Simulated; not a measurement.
# 2H-MoS2 under 2H-MoSSe, AB: gap against displacement field D/eps0, fitted and tested on a withheld row

System: 2H-MoS2 under 2H-MoSSe, AB, 3 S, 2 Mo and 1 Se in the cell. Cell as run: a = 3.184, b = 3.184, c = 49.024 Å, angles 90.0, 90.0, 120.0°, 6 atoms. From the study “The stack of 2H-MoS2 under 2H-MoSSe, shifted by a third of the diagonal between two gates”.

Method: plane-wave DFT, PBE-D3(BJ), built-in PAW; response to a displacement field between two gates. Spin-orbit coupling is left out, which matters for the bands of elements this heavy.

The smaller of the gaps on the path and on the k-mesh, counted as 0 under 0.03 eV.

Results; the value marked ? is withheld:

```
displacement field D/eps0 (V/nm)  gap (eV)
                               0    0.9700
                         0.54285         ?
                          1.0857    0.9137
                          2.1714    0.8531
                          4.3428    0.7223
```

Q: What gap should the row at displacement field D/eps0 = 0.54285 V/nm hold? Fit a suitable law to the other rows.

**Law.** A field shifts band edges to first order where they sit on different layers and to second order through mixing, so the gap is fitted as a parabola in the field. In symbols, E_g = c0 + c1 D + c2 D², with gap in eV.

**Fit.** Least squares on 4 rows gives c0 = 0.97009, c1 = -0.050525 and c2 = -0.0015058.

```
displacement field D/eps0 (V/nm)  computed      fit  computed − fit
                               0    0.9700  0.97009        -0.00009
                          1.0857    0.9137  0.91346         0.00024
                          2.1714    0.8531  0.85328        -0.00018
                          4.3428    0.7223  0.72227         0.00003
```

The linear term is -0.0505 eV per V/nm and the quadratic one -0.00151 eV per (V/nm)².

**Prediction.** At displacement field D/eps0 = 0.54285 V/nm the law predicts 0.94222 eV. The computed value is 0.9424 eV, 0.00018 above the prediction (under 0.1 % of it). The row lies between fitted rows, so this is an interpolation.

Wall times in the study that this comes from, which may hold more runs than are used here (PBE-D3(BJ), Mo2SeS3, 6 atoms, k-mesh 30×30×1, cutoff 420 eV), all on 4 threads of Arm Neoverse V1, shared host:

| run | runs | wall time |
| --- | --- | --- |
| SCF, bands and DOS | 3 | 93 s to 1.7 min each |
| SCF and bands | 2 | 98 s to 1.7 min each |

[Logs are printed without paths, hosts, clocks, repeated set-up lines and the standing remarks that a program may print on its own settings, such as how far it seeks lower states.]

[Hosts, paths, dates, database ids (printed as entryN), source tags and the programs' standing remarks are cut or masked in the printed files.]

[Maps of the electrostatic potential energy from the program leave out the sawtooth potential of an applied field or a dipole correction, so their vacuum need not be flat; planar profiles and work functions include it.]
